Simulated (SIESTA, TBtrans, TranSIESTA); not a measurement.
# 1 layer of CaO(001) between Pb(100) leads: electron transport, first of a series, part 4 of 5

Aim: the trend of the conductance over a series that starts from 1 layer of CaO(001) between Pb(100) leads. The current runs along the third cell vector; the first and last atoms are layers of the leads.

SIESTA 5.4.2, TranSIESTA 5.4.2 and TBtrans 5.4.2; PBE, numerical atomic orbitals (DZP), PseudoDojo norm-conserving files converted to PSML; Green functions with half-infinite leads (the session's first sound run).

So far, transmission at the Fermi level: step 4 (transmission at zero bias, 15 atoms, case layers 1) 0.492; step 6 (16 atoms, case layers 2) 0.0976. Also open channels of the lead: step 4 1.50.

## Step 8: Transmission at zero bias, 19 atoms, case layers 3

This step: PBE, numerical atomic orbitals (DZP), PseudoDojo norm-conserving files converted to PSML; open system by non-equilibrium Green functions (TBtrans 5.4.2).

The input, TBT.fdf:

```
TS.Voltage 0 eV
%block TBT.k
  14 0 0 0.0
  0 14 0 0.0
  0 0 1 0.0
%endblock TBT.k
%block TBT.Contour.line
  from -1.02 eV to 1.02 eV
  delta 0.04 eV
  method mid-rule
%endblock TBT.Contour.line
TBT.T.Bulk true
TBT.DOS.Gf true
TBT.T.Eig 0
TBT.Elecs.Eta 0.0001 eV
%include DEV.fdf
```

Started as:

```sh
OMP_NUM_THREADS=1 mpirun -n 4 tbtrans TBT.fdf > s2.tbt0.out
```

The program printed:

```text
[set-up: chosen lines alone; mixer, timer, moment and ruler lines and repeats of a warning are left out throughout]
                           *  WELCOME TO TBtrans  *
reinit: Reading from file TBT.fdf
reinit: System Label: DEV
tbt: Number of transport k-points = 100
tbt: Electronic temperature (reference)             =  300.0000 K
tbt: No applied bias
tbt:           >> Electrodes <<
tbt: >> Left
tbt:   Chemical shift                               =    0.000000 eV
tbt:   Electronic temperature                       =  300.000000 K
[...]
tbt:   Chemical shift                               =    0.000000 eV
tbt:   Electronic temperature                       =  300.000000 K
tbt:   Electrode self-energy imaginary Eta          =  0.1000E-03 eV
ts:              >> TBtrans contour <<
 Left principal cell is perfect!
 Right principal cell is perfect!
Region (11): [A]-device
  [ 5 -- 15 ]
  [ 1 -- 4 ]
  [ 16 -- 19 ]
  [ 12 -- 15 ]
Region (3): [TRI] device region
tbt: [memory] sum of electrode and sparse: 6.413 MB
tbt: Estimated file size of DEV.TBT.nc: 5.902 MB
[...]
Currents (ensure entire Fermi function window):
Left -> Right, V [V] / I [A]:  0.00000     V /  0.00000     A
Left -> Right, V [V] / P [W]:  0.00000     V /  0.00000     W
```

Elapsed: 42 s, on 4 MPI ranks of Intel Xeon at 2.60GHz (Ice Lake), shared host; peak memory 0.21 GiB.

One spin. Transmission against energy, zero at the Fermi level:

energy (eV), transmission and a bar from the least value:
```
   -1.000     0.0270 ########
   -0.960     0.0273 ########
   -0.880     0.0271 ########
   -0.840     0.0258 #######
   -0.800     0.0249 ######
   -0.720     0.0239 ######
   -0.680     0.0229 #####
   -0.640     0.0216 ####
   -0.560     0.0217 ####
   -0.520     0.0232 #####
   -0.440     0.0261 #######
   -0.400     0.0274 #########
   -0.360     0.0280 #########
   -0.280     0.0273 #########
   -0.240     0.0272 ########
   -0.200     0.0306 ###########
   -0.160     0.0458 ########################
   -0.120     0.0281 #########
   -0.080     0.0263 ########
   -0.040     0.0257 #######
    0.000     0.0244 ######
    0.040     0.0228 #####
    0.080     0.0212 ###
    0.120     0.0200 ##
    0.200     0.0189 #
    0.240     0.0459 ########################
    0.280     0.0175 
    0.360     0.0172 
    0.400     0.0174 
    0.440     0.0176 
    0.520     0.0176 
    0.560     0.0204 ###
    0.640     0.0173 
    0.680     0.0173 
    0.720     0.0174 
    0.800     0.0529 ##############################
    0.840     0.0178 
    0.880     0.0182 #
    0.960     0.0192 ##
    1.000     0.0200 ##
```

The conductance is 0.0243 G0, 0.049 times that of the case layers 1. The thermopower is positive, since T(E) falls through the Fermi level. By hand: Mott's formula S = −(π²k²T/3e) d ln T/dE has the factor 7.33 µV/K × eV at 300 K; T(−0.05 eV) = 0.02584 and T(+0.05 eV) = 0.02237 give a slope of -1.44 per eV and S ≈ 10.6 µV/K, against 11.1 from the full integral. Per area that is a resistance of 0.0673 Ω µm².

## Step 9: Self-consistent junction, 0 V, 20 atoms, case layers 4

This step: PBE, numerical atomic orbitals (DZP), PseudoDojo norm-conserving files converted to PSML; open system by non-equilibrium Green functions (TranSIESTA 5.4.2).

System of this step: 4 layers of CaO(001) between Pb(100) leads. The cell holds 20 atoms: 12 Pb, 4 O and 4 Ca. Cell: a = 3.557 Å, b = 3.557 Å, c = 39.915 Å, α = 90.0°, β = 90.0°, γ = 90.0°. Regions: left electrode layer, 4 atoms (4 Pb); scattering region, 12 atoms (4 Pb, 4 O and 4 Ca); right electrode layer, 4 atoms (4 Pb). The structure's axis is c.

Changed here: layers 4.

The input, DEV.fdf:

```
SystemLabel DEV
NumberOfAtoms 20
NumberOfSpecies 3
%block ChemicalSpeciesLabel
  1 82 Pb
  2 8 O
  3 20 Ca
%endblock ChemicalSpeciesLabel
LatticeConstant 1.0 Ang
%block LatticeVectors
  3.556747 0.000000 0.000000
  0.000000 3.556747 0.000000
  0.000000 0.000000 39.915000
%endblock LatticeVectors
AtomicCoordinatesFormat Ang
%block AtomicCoordinatesAndAtomicSpecies
  0.000000 0.000000 1.257500 1
  1.778374 1.778374 3.772500 1
  0.000000 0.000000 6.287500 1
  1.778374 1.778374 8.802500 1
  0.000000 0.000000 11.317500 1
  1.778374 1.778374 13.832500 1
  1.778374 1.778374 16.432500 2
  0.000000 0.000000 16.432500 3
  0.000000 0.000000 18.782500 2
  1.778374 1.778374 18.782500 3
  1.778374 1.778374 21.132500 2
  0.000000 0.000000 21.132500 3
  0.000000 0.000000 23.482500 2
  1.778374 1.778374 23.482500 3
  0.000000 0.000000 26.082500 1
  1.778374 1.778374 28.597500 1
  0.000000 0.000000 31.112500 1
  1.778374 1.778374 33.627500 1
  0.000000 0.000000 36.142500 1
  1.778374 1.778374 38.657500 1
%endblock AtomicCoordinatesAndAtomicSpecies
XC.Functional GGA
XC.Authors PBE
PAO.BasisSize DZP
PAO.EnergyShift 0.01 Ry
PAO.SplitNorm 0.15
Mesh.Cutoff 300 Ry
ElectronicTemperature 300 K
Spin non-polarized
MaxSCFIterations 200
SCF.MustConverge true
SCF.DM.Tolerance 0.002
SCF.H.Tolerance 0.03 eV
TS.SCF.DM.Tolerance 0.0001
TS.SCF.H.Tolerance 2.205e-04 Ry
SCF.Mixer.Method Pulay
SCF.Mixer.Weight 0.05
SCF.Mixer.History 10
WriteMullikenPop 1
%block kgrid.MonkhorstPack
  8 0 0 0.0
  0 8 0 0.0
  0 0 2 0.0
%endblock kgrid.MonkhorstPack
%block TS.Elecs
  Left
  Right
%endblock TS.Elecs
%block TS.Elec.Left
  HS ELEC.TSHS
  DM-init bulk
  chemical-potential Left
  semi-inf-direction -A3
  electrode-position 1
  bulk true
  Eta 0.0001 eV
  Out-of-core true
  tbt.Out-of-core false
%endblock TS.Elec.Left
%block TS.Elec.Right
  HS ELEC.TSHS
  DM-init bulk
  chemical-potential Right
  semi-inf-direction +A3
  electrode-position end -1
  bulk true
  Eta 0.0001 eV
  Out-of-core true
  tbt.Out-of-core false
%endblock TS.Elec.Right
%block TS.ChemPots
  Left
  Right
%endblock TS.ChemPots
%block TS.ChemPot.Left
  mu V/2
  contour.eq
    begin
      C-Left
      T-Left
    end
%endblock TS.ChemPot.Left
%block TS.Contour.C-Left
  part circle
  from -70.0 eV + V/2 to -10 kT + V/2
  points 40
  method g-legendre
%endblock TS.Contour.C-Left
%block TS.Contour.T-Left
  part tail
  from prev to inf
  points 10
  method g-fermi
%endblock TS.Contour.T-Left
%block TS.ChemPot.Right
  mu -V/2
  contour.eq
    begin
      C-Right
      T-Right
    end
%endblock TS.ChemPot.Right
%block TS.Contour.C-Right
  part circle
  from -70.0 eV - V/2 to -10 kT - V/2
  points 40
  method g-legendre
%endblock TS.Contour.C-Right
%block TS.Contour.T-Right
  part tail
  from prev to inf
  points 10
  method g-fermi
%endblock TS.Contour.T-Right
TS.Elecs.Neglect.Principal true
TS.Contours.Eq.Pole 2.5 eV
%block TS.Contours.nEq
  neq
%endblock TS.Contours.nEq
%block TS.Contour.nEq.neq
  part line
  from -|V|/2 - 5 kT to |V|/2 + 5 kT
  delta 0.02 eV
  method mid-rule
%endblock TS.Contour.nEq.neq
Diag.ParallelOverK true
SaveElectrostaticPotential true
DM.UseSaveDM true
SolutionMethod transiesta
TS.Voltage 0 eV
TS.SCF.dQ.Converge false
TS.Contours.nEq.Eta 0.005 eV
```

Started as:

```sh
OMP_NUM_THREADS=1 mpirun -n 4 siesta DEV.fdf > s3.scf0.out
```

The program printed:

```text
[...]
initatomlists: Number of atoms, orbitals, and projectors:     20   304   340
siesta: k-grid: Number of k-points = 77
ts: Voltage                                         =    0.0000 Volts
Attempting to read DM, EDM from TSDE file... Failed...
Attempting to read DM from file... Failed...
InitMesh: MESH = 40 x 40 x 432 = 691200
[...]
iscf     Eharris(eV)        E_KS(eV)     FreeEng(eV)     dDmax    Ef(eV) dHmax(eV)
[...]
ts-scf:   43   -33344.524229   -33344.520264   -33344.520264  0.000098 -3.488524  0.012254
[...]
ts-scf:   45   -33344.524177   -33344.523590   -33344.523590  0.000042 -3.488524  0.003246
ts-q:   119.246    55.251     0.755    55.251     0.755  0.670E-02
ts-scf:   46   -33344.526148   -33344.524869   -33344.524869  0.000055 -3.488524  0.002510
[...]
SCF Convergence by DM+H criterion
max |DM_out - DM_in|         :     0.0000545415
max |H_out - H_in|      (eV) :     0.0025103348
     Q(TS) - Q(dev)          :     0.0066973627
SCF cycle converged after 46 iterations
Total charge                  [Q]  :    232.00670
Excess charge                [dQ]  :  6.69736E-03
siesta:         Total =  -28989.898690
siesta:         Fermi =      -3.488524
Job completed
```

The job ended after 4.8 min (4 MPI ranks; peak memory 1.2 GiB).

The open region is not held to a fixed charge; it ends 0.0067 electron over neutrality, which is small. The largest force on an atom between the electrode layers and over 3 Å from them is 1.1 eV/Å, so this geometry lies well off its minimum at this level.

## Step 10: Transmission at zero bias, 20 atoms, case layers 4

This step: PBE, numerical atomic orbitals (DZP), PseudoDojo norm-conserving files converted to PSML; open system by non-equilibrium Green functions (TBtrans 5.4.2).

TBT.fdf is that of step 8.

Started as:

```sh
OMP_NUM_THREADS=1 mpirun -n 4 tbtrans TBT.fdf > s3.tbt0.out
```

The program printed:

```text
[set-up: chosen lines alone; mixer, timer, moment and ruler lines and repeats of a warning are left out throughout]
                           *  WELCOME TO TBtrans  *
reinit: Reading from file TBT.fdf
reinit: System Label: DEV
tbt: Number of transport k-points = 100
tbt: Electronic temperature (reference)             =  300.0000 K
tbt: No applied bias
tbt:           >> Electrodes <<
tbt: >> Left
tbt:   Chemical shift                               =    0.000000 eV
tbt:   Electronic temperature                       =  300.000000 K
[...]
tbt:   Chemical shift                               =    0.000000 eV
tbt:   Electronic temperature                       =  300.000000 K
tbt:   Electrode self-energy imaginary Eta          =  0.1000E-03 eV
ts:              >> TBtrans contour <<
 Left principal cell is perfect!
 Right principal cell is perfect!
Region (12): [A]-device
  [ 5 -- 16 ]
  [ 1 -- 4 ]
  [ 17 -- 20 ]
  [ 12 -- 16 ]
Region (3): [TRI] device region
tbt: [memory] sum of electrode and sparse: 6.385 MB
tbt: Estimated file size of DEV.TBT.nc: 5.980 MB
[...]
Currents (ensure entire Fermi function window):
Left -> Right, V [V] / I [A]:  0.00000     V /  0.00000     A
Left -> Right, V [V] / P [W]:  0.00000     V /  0.00000     W
```

The job ended after 43 s (4 MPI ranks; peak memory 0.21 GiB).

One spin. Transmission against energy, zero at the Fermi level:

```
energy (eV)  transmission
     -1.000       0.00398
     -0.920       0.00427
     -0.880       0.00421
     -0.800       0.00403
     -0.720       0.00407
     -0.640       0.00394
     -0.600       0.00397
     -0.520       0.00431
     -0.440       0.00476
     -0.360       0.00512
     -0.320       0.00517
     -0.240       0.00517
     -0.160       0.00679
     -0.120       0.00529
     -0.040       0.00521
      0.000       0.00513
      0.040       0.00502
      0.120       0.00482
      0.160       0.00475
      0.240        0.0103
      0.320       0.00468
      0.360       0.00471
      0.440       0.00495
      0.520       0.00538
      0.600       0.00579
      0.640       0.00601
      0.720       0.00653
      0.800       0.00752
      0.880       0.00788
      0.920       0.00832
      1.000       0.00934
```

The conductance is 0.00512 G0, 0.010 times that of the case layers 1. The thermopower is positive, since T(E) falls through the Fermi level. Per area that is a resistance of 0.319 Ω µm².

## Step 11: Self-consistent junction, 0 V, 23 atoms, case layers 5

This step: PBE, numerical atomic orbitals (DZP), PseudoDojo norm-conserving files converted to PSML; open system by non-equilibrium Green functions (TranSIESTA 5.4.2).

System of this step: 5 layers of CaO(001) between Pb(100) leads. The cell holds 23 atoms: 13 Pb, 5 O and 5 Ca. Its edges and angles: a = 3.557 Å, b = 3.557 Å, c = 44.780 Å, α = 90.0°, β = 90.0°, γ = 90.0°. Regions: left electrode layer, 4 atoms (4 Pb); scattering region, 15 atoms (5 Pb, 5 O and 5 Ca); right electrode layer, 4 atoms (4 Pb). The structure's axis is c.

Changed here: layers 5.

DEV.fdf: that of step 9 with these lines changed.

```diff
@@ -1,3 +1,3 @@
 SystemLabel DEV
-NumberOfAtoms 20
+NumberOfAtoms 23
 NumberOfSpecies 3
@@ -12,3 +12,3 @@
   0.000000 3.556747 0.000000
-  0.000000 0.000000 39.915000
+  0.000000 0.000000 44.780000
 %endblock LatticeVectors
@@ -30,8 +30,11 @@
   1.778374 1.778374 23.482500 3
-  0.000000 0.000000 26.082500 1
-  1.778374 1.778374 28.597500 1
-  0.000000 0.000000 31.112500 1
-  1.778374 1.778374 33.627500 1
-  0.000000 0.000000 36.142500 1
-  1.778374 1.778374 38.657500 1
+  1.778374 1.778374 25.832500 2
+  0.000000 0.000000 25.832500 3
+  1.778374 1.778374 28.432500 1
+  0.000000 0.000000 30.947500 1
+  1.778374 1.778374 33.462500 1
+  0.000000 0.000000 35.977500 1
+  1.778374 1.778374 38.492500 1
+  0.000000 0.000000 41.007500 1
+  1.778374 1.778374 43.522500 1
 %endblock AtomicCoordinatesAndAtomicSpecies
```

Started as:

```sh
OMP_NUM_THREADS=1 mpirun -n 4 siesta DEV.fdf > s4.scf0.out
```

The program printed:

```text
[...]
initatomlists: Number of atoms, orbitals, and projectors:     23   344   389
siesta: k-grid: Number of k-points = 77
ts: Voltage                                         =    0.0000 Volts
Attempting to read DM, EDM from TSDE file... Failed...
Attempting to read DM from file... Failed...
InitMesh: MESH = 40 x 40 x 480 = 768000
[...]
iscf     Eharris(eV)        E_KS(eV)     FreeEng(eV)     dDmax    Ef(eV) dHmax(eV)
[...]
ts-scf:   30   -36763.366079   -36763.366359   -36763.366359  0.000055 -3.534581  0.004565
[...]
ts-scf:   32   -36763.361554   -36763.364537   -36763.364537  0.000066 -3.534581  0.005912
ts-q:   149.270    55.251     0.754    55.251     0.729  0.325E-02
ts-scf:   33   -36763.367911   -36763.366230   -36763.366230  0.000040 -3.534581  0.002792
[...]
SCF Convergence by DM+H criterion
max |DM_out - DM_in|         :     0.0000404175
max |H_out - H_in|      (eV) :     0.0027923559
     Q(TS) - Q(dev)          :     0.0032545318
SCF cycle converged after 33 iterations
Total charge                  [Q]  :    262.00325
Excess charge                [dQ]  :  3.25453E-03
siesta:         Total =  -32408.740051
siesta:         Fermi =      -3.534581
Job completed
```

Run time: 4.6 min. Hardware: 4 MPI ranks; peak memory 1.3 GiB.

The open region is not held to a fixed charge; it ends 0.0032 electron over neutrality, which is small. The largest force on an atom between the electrode layers and over 3 Å from them is 1.1 eV/Å, so this geometry lies well off its minimum at this level.

## Step 12: Transmission at zero bias, 23 atoms, case layers 5

This step: PBE, numerical atomic orbitals (DZP), PseudoDojo norm-conserving files converted to PSML; open system by non-equilibrium Green functions (TBtrans 5.4.2).

TBT.fdf is that of step 10.

Started as:

```sh
OMP_NUM_THREADS=1 mpirun -n 4 tbtrans TBT.fdf > s4.tbt0.out
```

The program printed:

```text
[set-up: chosen lines alone; mixer, timer, moment and ruler lines and repeats of a warning are left out throughout]
                           *  WELCOME TO TBtrans  *
reinit: Reading from file TBT.fdf
reinit: System Label: DEV
tbt: Number of transport k-points = 100
tbt: Electronic temperature (reference)             =  300.0000 K
tbt: No applied bias
tbt:           >> Electrodes <<
tbt: >> Left
tbt:   Chemical shift                               =    0.000000 eV
tbt:   Electronic temperature                       =  300.000000 K
[...]
tbt:   Chemical shift                               =    0.000000 eV
tbt:   Electronic temperature                       =  300.000000 K
tbt:   Electrode self-energy imaginary Eta          =  0.1000E-03 eV
ts:              >> TBtrans contour <<
 Left principal cell is perfect!
 Right principal cell is perfect!
Region (15): [A]-device
  [ 5 -- 19 ]
  [ 1 -- 4 ]
  [ 20 -- 23 ]
  [ 16 -- 19 ]
Region (4): [TRI] device region
tbt: [memory] sum of electrode and sparse: 6.975 MB
tbt: Estimated file size of DEV.TBT.nc: 6.759 MB
[...]
Currents (ensure entire Fermi function window):
Left -> Right, V [V] / I [A]:  0.00000     V /  0.00000     A
Left -> Right, V [V] / P [W]:  0.00000     V /  0.00000     W
```

Wall time 44 s (4 MPI ranks); peak memory 0.21 GiB.

One spin. The transmission by energy, zero at the Fermi level:

```
energy (eV)  transmission
     -1.000        7.8e-4
     -0.960        8.1e-4
     -0.880        8.3e-4
     -0.840        8.2e-4
     -0.800        8.2e-4
     -0.720        8.5e-4
     -0.680        8.5e-4
     -0.640        8.6e-4
     -0.560        9.1e-4
     -0.520        9.5e-4
     -0.440       0.00105
     -0.400       0.00110
     -0.360       0.00114
     -0.280       0.00119
     -0.240       0.00122
     -0.200       0.00126
     -0.120       0.00131
     -0.080       0.00133
     -0.040       0.00135
      0.000       0.00137
      0.040       0.00139
      0.080       0.00141
      0.120       0.00143
      0.200       0.00150
      0.240       0.00231
      0.280       0.00161
      0.360       0.00175
      0.400       0.00184
      0.440       0.00197
      0.520       0.00229
      0.560       0.00248
      0.640       0.00291
      0.680       0.00317
      0.720       0.00347
      0.800       0.00435
      0.840       0.00468
      0.880       0.00523
      0.960       0.00664
      1.000       0.00754
```

The conductance is 0.00137 G0, 0.0028 times that of the case layers 1. The thermopower is negative, since T(E) rises through the Fermi level. Per area that is a resistance of 1.19 Ω µm².

## Step 13: The junction at zero bias, 24 atoms, case layers 6

This step: PBE, numerical atomic orbitals (DZP), PseudoDojo norm-conserving files converted to PSML; open system by non-equilibrium Green functions (TranSIESTA 5.4.2).

System of this step: 6 layers of CaO(001) between Pb(100) leads. The cell holds 24 atoms: 12 Pb, 6 O and 6 Ca. Its edges and angles: a = 3.557 Å, b = 3.557 Å, c = 44.615 Å, α = 90.0°, β = 90.0°, γ = 90.0°. Regions: left electrode layer, 4 atoms (4 Pb); scattering region, 16 atoms (4 Pb, 6 O and 6 Ca); right electrode layer, 4 atoms (4 Pb). The structure's axis is c.

Changed here: layers 6.

DEV.fdf: that of step 11 with these lines changed.

```diff
@@ -1,3 +1,3 @@
 SystemLabel DEV
-NumberOfAtoms 23
+NumberOfAtoms 24
 NumberOfSpecies 3
@@ -12,3 +12,3 @@
   0.000000 3.556747 0.000000
-  0.000000 0.000000 44.780000
+  0.000000 0.000000 44.615000
 %endblock LatticeVectors
@@ -32,9 +32,10 @@
   0.000000 0.000000 25.832500 3
-  1.778374 1.778374 28.432500 1
-  0.000000 0.000000 30.947500 1
-  1.778374 1.778374 33.462500 1
-  0.000000 0.000000 35.977500 1
-  1.778374 1.778374 38.492500 1
-  0.000000 0.000000 41.007500 1
-  1.778374 1.778374 43.522500 1
+  0.000000 0.000000 28.182500 2
+  1.778374 1.778374 28.182500 3
+  0.000000 0.000000 30.782500 1
+  1.778374 1.778374 33.297500 1
+  0.000000 0.000000 35.812500 1
+  1.778374 1.778374 38.327500 1
+  0.000000 0.000000 40.842500 1
+  1.778374 1.778374 43.357500 1
 %endblock AtomicCoordinatesAndAtomicSpecies
```

Started as:

```sh
OMP_NUM_THREADS=1 mpirun -n 4 siesta DEV.fdf > s5.scf0.out
```

The program printed:

```text
[...]
initatomlists: Number of atoms, orbitals, and projectors:     24   348   402
siesta: k-grid: Number of k-points = 77
ts: Voltage                                         =    0.0000 Volts
Attempting to read DM, EDM from TSDE file... Failed...
Attempting to read DM from file... Failed...
InitMesh: MESH = 40 x 40 x 480 = 768000
[...]
iscf     Eharris(eV)        E_KS(eV)     FreeEng(eV)     dDmax    Ef(eV) dHmax(eV)
[...]
ts-scf:   85   -36353.563148   -36353.562204   -36353.562204  0.000151 -3.487719  0.017115
[...]
ts-scf:   87   -36353.583641   -36353.571364   -36353.571364  0.000433 -3.487719  0.005866
ts-q:   151.247    55.251     0.755    55.251     0.755  0.770E-02
ts-scf:   88   -36353.577693   -36353.574543   -36353.574543  0.000079 -3.487719  0.002966
[...]
SCF Convergence by DM+H criterion
max |DM_out - DM_in|         :     0.0000787014
max |H_out - H_in|      (eV) :     0.0029659544
     Q(TS) - Q(dev)          :     0.0076993183
SCF cycle converged after 88 iterations
Total charge                  [Q]  :    264.00770
Excess charge                [dQ]  :  7.69932E-03
siesta:         Total =  -31998.948365
siesta:         Fermi =      -3.487719
Job completed
```

The job ended after 9.9 min (4 MPI ranks; peak memory 1.3 GiB).

The open region is not held to a fixed charge; it ends 0.0077 electron over neutrality, which is small. The largest force on an atom between the electrode layers and over 3 Å from them is 1.1 eV/Å, so this geometry lies well off its minimum at this level.

(Part 4 of 5 ends here.)

[Logs are printed without paths, hosts, clocks, repeated set-up lines and the standing remarks that a program may print on its own settings, such as how far it seeks lower states.]

[Hosts, paths, dates, database ids (printed as entryN), source tags and the programs' standing remarks are cut or masked in the printed files.]

[The hand estimate by Mott's formula is printed only where it lies within 25 % of the full integral.]
